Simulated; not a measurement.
## HfTe2 monolayer (2H): optical mode 1 E'' against strain, fitted and tested on a withheld row

System: HfTe2 monolayer (2H), 1 Hf and 2 Te in the cell. From the study “HfTe2 monolayer (2H): modes against biaxial strain in the plane of the sheet”.

Method: DFT LDA, scalar-relativistic, plane waves, PAW; PAW set soft_1. Settings shared by all rows: cutoff 420 eV, 12×12×1 k-mesh. At strain (%) -3, -2 and -1 the gap on the mesh is under 0.05 eV, where mesh and smearing no longer suit, so these members are left out. These are harmonic frequencies at zero temperature: anharmonic shifts, linewidths and thermal expansion are left out. Spin-orbit coupling is left out, which can matter for the heavy elements here. The starting cell was built on a prototype and not taken from a measurement. The PAW files were made for PBE; the program adapts parts of them to the functional of the run, but their partial waves stay those of PBE, an approximation that was not tested in this session. Only the zone centre was solved, so an instability at another wavevector cannot show here.

Optical modes are counted from below at rest and tracked from member to member by their patterns, and modes that stay within 0.3 cm⁻¹ of each other stand once; labels, where given, are those at rest; members with a gap under 0.05 eV are left out; the cell is clamped and the atoms are relaxed.

The table, with one value held back:

| strain (%) | optical mode 1 E'' (cm⁻¹) |
| --- | --- |
| 0 | 59.87 |
| 1 | 57.18 |
| 2 | 53.92 |
| 3 | ? |
| 4 | 45.36 |
| 5 | 39.73 |

Q: Choose a law, fit it, and give the withheld optical mode 1 E'' (strain = 3 %).

**Law.** A mode that keeps its pattern shifts smoothly with strain, linearly at first; a parabola holds the slope and its change. In symbols, ω = c0 + c1 x + c2 x², x in %, with optical mode 1 E'' in cm⁻¹.

**Fit.** Least squares on 5 rows gives c0 = 59.8186, c1 = -2.2143 and c2 = -0.35786.

| strain (%) | computed | fit | computed − fit |
| --- | --- | --- | --- |
| 0 | 59.87 | 59.819 | 0.051 |
| 1 | 57.18 | 57.246 | -0.066 |
| 2 | 53.92 | 53.959 | -0.039 |
| 4 | 45.36 | 45.236 | 0.124 |
| 5 | 39.73 | 39.801 | -0.071 |

At zero strain the mode shifts by -2.21 cm⁻¹, or -3.7 %, for each percent of strain.

**Prediction.** At strain = 3 % the law predicts 49.955 cm⁻¹. The computed value is 50.01 cm⁻¹, 0.055 above the prediction (0.1 % of it). The row lies between fitted rows, so this is an interpolation. The miss is smaller than the rms residual of the fit, 0.076.

Measured cost of this study's runs, whether or not they are used above (LDA, HfTe2, 3 atoms, k-mesh 12×12×1, cutoff 420 eV), all on 4 threads of Arm Neoverse V2, shared host:

| run | runs | wall time |
| --- | --- | --- |
| cell relaxation | 2 | 30 to 38 s each |
| DFPT phonons | 6 | 1.9 to 2.1 min each |
| relaxation of atoms | 5 | 23 to 25 s each |

[Hosts, paths, dates, database ids (printed as entryN), source tags and the programs' standing remarks are cut or masked in the printed files.]
